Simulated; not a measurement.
# One crystal, many levels of theory: BeS (honeycomb bilayer)

Which level of theory is worth its cost for the gap of BeS (honeycomb bilayer)?

Program: an electronic-structure code. Level of theory: density functionals, hybrids and G0W0, plane waves, PAW. Results are calculated unless marked as measured.

Most raw output is cut from this account.

**1. Starting point**

The cell holds 4 atoms: 2 Be and 2 S. Its edges and angles: a = 3.425 Å, b = 3.425 Å, c = 30.200 Å, α = 90.0°, β = 90.0°, γ = 120.0°. Regions: layer 1 (BeS-hc), 2 atoms (1 Be and 1 S); layer 2 (BeS-hc), 2 atoms (1 Be and 1 S). Vacuum lies along c.

Coordinates:

```cif
data_structure
_symmetry_space_group_name_H-M 'P 1'
_symmetry_Int_Tables_number 1
_cell_length_a 3.4246
_cell_length_b 3.4246
_cell_length_c 30.2000
_cell_angle_alpha 90.000
_cell_angle_beta 90.000
_cell_angle_gamma 120.000
_cell_volume 306.74
loop_
_atom_site_label
_atom_site_type_symbol
_atom_site_fract_x
_atom_site_fract_y
_atom_site_fract_z
_atom_site_occupancy
Be1 Be 0.33333 0.66667 0.44255 1
S2 S 0.66667 0.33333 0.44208 1
Be3 Be 0.33333 0.66667 0.55745 1
S4 S 0.00000 0.00000 0.55792 1
```

The structure was relaxed with PBEsol-D3(BJ). The runs that relaxed it are not among those shown. The default PAW set here is soft_2. Its files were made with PBE. The Coulomb interaction is cut off across the vacuum.

**2. PBEsol on the 6×6×1 mesh**

Levels along a band path, at the cheap level, show where the edges lie and whether the meshes to come will hold them.

This step: DFT, PBEsol, plane waves, PAW.

Input file input.yaml:

```yaml
crystal:
  lattice:
    - [3.4246351979, 0.0, 0.0]
    - [-1.712317599, 2.9658210801, 0.0]
    - [0.0, 0.0, 30.2]
  atoms:
    - { symbol: Be, position: [0.3333333333, 0.6666666667, 0.4425510562] }
    - { symbol: S, position: [0.6666666667, 0.3333333333, 0.4420772014] }
    - { symbol: Be, position: [0.3333333333, 0.6666666667, 0.5574489438] }
    - { symbol: S, position: [0.0, 0.0, 0.5579227986] }
  periodic: [true, true, false]
kpoints:
  mp_grid: { grid: [6, 6, 1] }
  band_path:
    path:
      - [0, 0, 0]
      - [0.5, 0, 0]
      - [0.3333333333333, 0.3333333333333, 0]
      - [0, 0, 0]
    npoints: 10
hamiltonian:
  xc: pbesol
scf:
  occupations: { method: fermi_dirac, width: 0.02 }
  n_extra_bands: 5
output:
  eigenvalues: true
  write_density: true
  write_potential: true
  elf: true
  volumetric_format: npy
```

Launch:

```console
$ dft run input.yaml --threads 4 --pin off --max-ram 17510MiB --backend cpu --events-out ev --progress --plain --runs-dir out
```

Run time: 1.7 s. Hardware: 4 threads of Arm Neoverse V1, shared host; peak memory 0.48 GiB; 6 s of CPU time.

Numbers from this step:

| Property | Result |
| --- | --- |
| filled bands | 8 |
| gap | 3.624 eV |
| valence top at | k = (0.300, 0.300, 0.000) |
| conduction bottom at | K |
| least direct gap | 3.668 eV |
| cell height | 30.20 Å |
| thickness between outer atoms | 3.499 Å |
| ionisation potential (top face) | 6.480 eV |
| electron affinity (top face) | 2.856 eV |

The gap is indirect, with the least direct gap 0.04 eV higher.

**3. PBEsol+SOC on the 6×6×1 mesh**

Spin-orbit coupling can split or shift the edges; a non-collinear run measures by how much.

This step: DFT, PBEsol with spin-orbit coupling, plane waves, PAW.

input.yaml, the sections that differ from step 2:

```yaml
kpoints:
  mp_grid: { grid: [6, 6, 1] }
  band_path:
    path:
      - [0.0, 0.0, 0.0]
      - [0.5, 0.0, 0.0]
      - [0.3333333333, 0.3333333333, 0.0]
      - [0.3, 0.3, 0.0]
      - [0.35, 0.3, 0.0]
    npoints: 1
scf:
  occupations: { method: fixed }
  n_extra_bands: 10
magnetization:
  noncollinear: true
  spin_orbit: true
# crystal, hamiltonian, output: as in step 2
```

Run time: 9 s. Hardware: 4 threads; peak memory 1 GiB; 33 s of CPU time.

Numbers from this step:

| Property | Result |
| --- | --- |
| gap | 3.624 eV |
| valence top at | k = (0.300, 0.300, 0.000) |
| conduction bottom at | K |
| least direct gap | 3.668 eV |
| cell height | 30.20 Å |
| thickness between outer atoms | 3.499 Å |
| ionisation potential (top face) | 6.480 eV |
| electron affinity (top face) | 2.856 eV |

The gap is that of PBEsol.

**4. HSE06 on the 6×6×1 mesh**

The screened hybrid is the usual rung above semilocal functionals: a quarter of exact exchange, cut off beyond a few ångström.

This step: DFT, HSE06, plane waves, PAW.

input.yaml: that of step 3 with these lines changed.

```diff
@@ -22,14 +22,7 @@
 hamiltonian:
-  xc: pbesol
+  xc: hse06
 scf:
   occupations: { method: fixed }
-  n_extra_bands: 10
-magnetization:
-  noncollinear: true
-  spin_orbit: true
+  n_extra_bands: 5
 output:
   eigenvalues: true
-  write_density: true
-  write_potential: true
-  elf: true
-  volumetric_format: npy
```

Wall time 50 s (4 threads); peak memory 1.4 GiB; 3.2 min of CPU time.

Numbers from this step:

```yaml
gap: 4.824 eV
valence_top_at: k = (0.300, 0.300, 0.000)
conduction_bottom_at: K
least_direct_gap: 4.866 eV
ionisation_potential_top_face: 7.139 eV
electron_affinity_top_face: 2.315 eV
```

The gap stands +1.20 eV against PBEsol.

**5. G0W0@PBEsol, 6×6×1 mesh, 452 empty bands, screening to 75 eV**

Now the one-shot GW correction: screening in the RPA, then the self-energy of the levels asked for.

This step: G0W0 on PBEsol, plane waves, PAW.

input.yaml: that of step 4 with these lines changed.

```diff
@@ -13,16 +13,12 @@
   mp_grid: { grid: [6, 6, 1] }
-  band_path:
-    path:
-      - [0.0, 0.0, 0.0]
-      - [0.5, 0.0, 0.0]
-      - [0.3333333333, 0.3333333333, 0.0]
-      - [0.3, 0.3, 0.0]
-      - [0.35, 0.3, 0.0]
-    npoints: 1
 hamiltonian:
-  xc: hse06
+  xc: pbesol
 scf:
   occupations: { method: fixed }
-  n_extra_bands: 5
-output:
-  eigenvalues: true
+  convergence: { dr2_threshold: 1.0e-10 }
+gw:
+  n_empty_bands: 452
+  ecut_chi: 75.0
+  qp_bands: [v2, c2]
+  qp_kpoints: band_edges
+  screening: { model: contour_deformation }
```

It took 94 s on 4 threads; peak memory 2.5 GiB; 6.1 min of CPU time.

This step gave:

| Quantity | Value |
| --- | --- |
| bands summed | 460 |
| plane waves in the screening matrix | 481 |
| G0W0 gap on the mesh | 5.806 eV |
| k of the valence top | 0.3333, 0.3333, 0 |
| k of the conduction bottom | 0.3333, 0.3333, 0 |
| starting gap on the mesh | 3.681 eV |
| least direct G0W0 gap on the computed points | 5.806 eV |

The gap on the mesh goes from 3.68 eV to 5.81 eV, a correction of +2.12 eV. Between the two edge states, bare exchange in place of the xc potential would open the gap by 7.52 eV, and correlation takes back 5.40 eV. The start differs from the 3.62 eV found before because this mesh misses an edge.

**6. Gap and cost by level**

Times are wall times on 4 threads of Arm Neoverse V1, shared host, good to a factor of about two. G0W0 rows are gaps on the mesh, lowered by the amount that the mesh misses the start's edges, a rough step that assumes the same correction there, and left as they are where G0W0 moved an edge. Each GW time includes its own self-consistent start, and the row with a band path holds that path's cost.

```csv
level,mesh,"empty bands, cutoff",gap (eV),least direct gap (eV),time
PBEsol,6×6×1,-,3.62,3.67,1.7 s
PBEsol+SOC,6×6×1,-,3.62,3.67,9 s
HSE06,6×6×1,-,4.82,4.87,50 s
G0W0@PBEsol,6×6×1,"452, 75 eV",5.75,-,94 s
```

**7. What came out**

```yaml
pbesol: 3.62 eV
pbesol_soc: 3.62 eV
hse06: 4.82 eV
g0w0_pbesol: 5.75 eV (460 bands)
how_g0w0_is_read: gap on the mesh, lowered by the amount that the mesh misses the start's edges, a rough step that assumes the same correction there
known_limits: not at the basis limit; coarse mesh for a sheet
```

No functional comes within 0.25 eV of G0W0@PBEsol. Of the functionals, HSE06 lies nearest G0W0@PBEsol (−0.93 eV). Spin-orbit coupling changes the PBEsol gap by −0.0002 eV; only rows marked SOC hold it. Bands and cutoff are finite, so the gap is not at the basis limit. The miss can reach some tenths of an eV and take either sign; the mesh is an error of its own. The mesh in the plane is coarse for a sheet; gap and any exciton binding can still move on denser ones.

[Paths, hosts, dates, memory and timing lines, banners, echoed tables and standing remarks are left out of the program output.]

[Logs are printed without paths, hosts, clocks, repeated set-up lines and the standing remarks that a program may print on its own settings, such as how far it seeks lower states.]

[Runs of the session that timed out or met a known fault of the program may be left out.]

[Cells called generated may have been cut or substituted from an entry of the Crystallography Open Database or the Materials Project.]

[Hosts, paths, dates, database ids (printed as entryN), source tags and the programs' standing remarks are cut or masked in the printed files.]
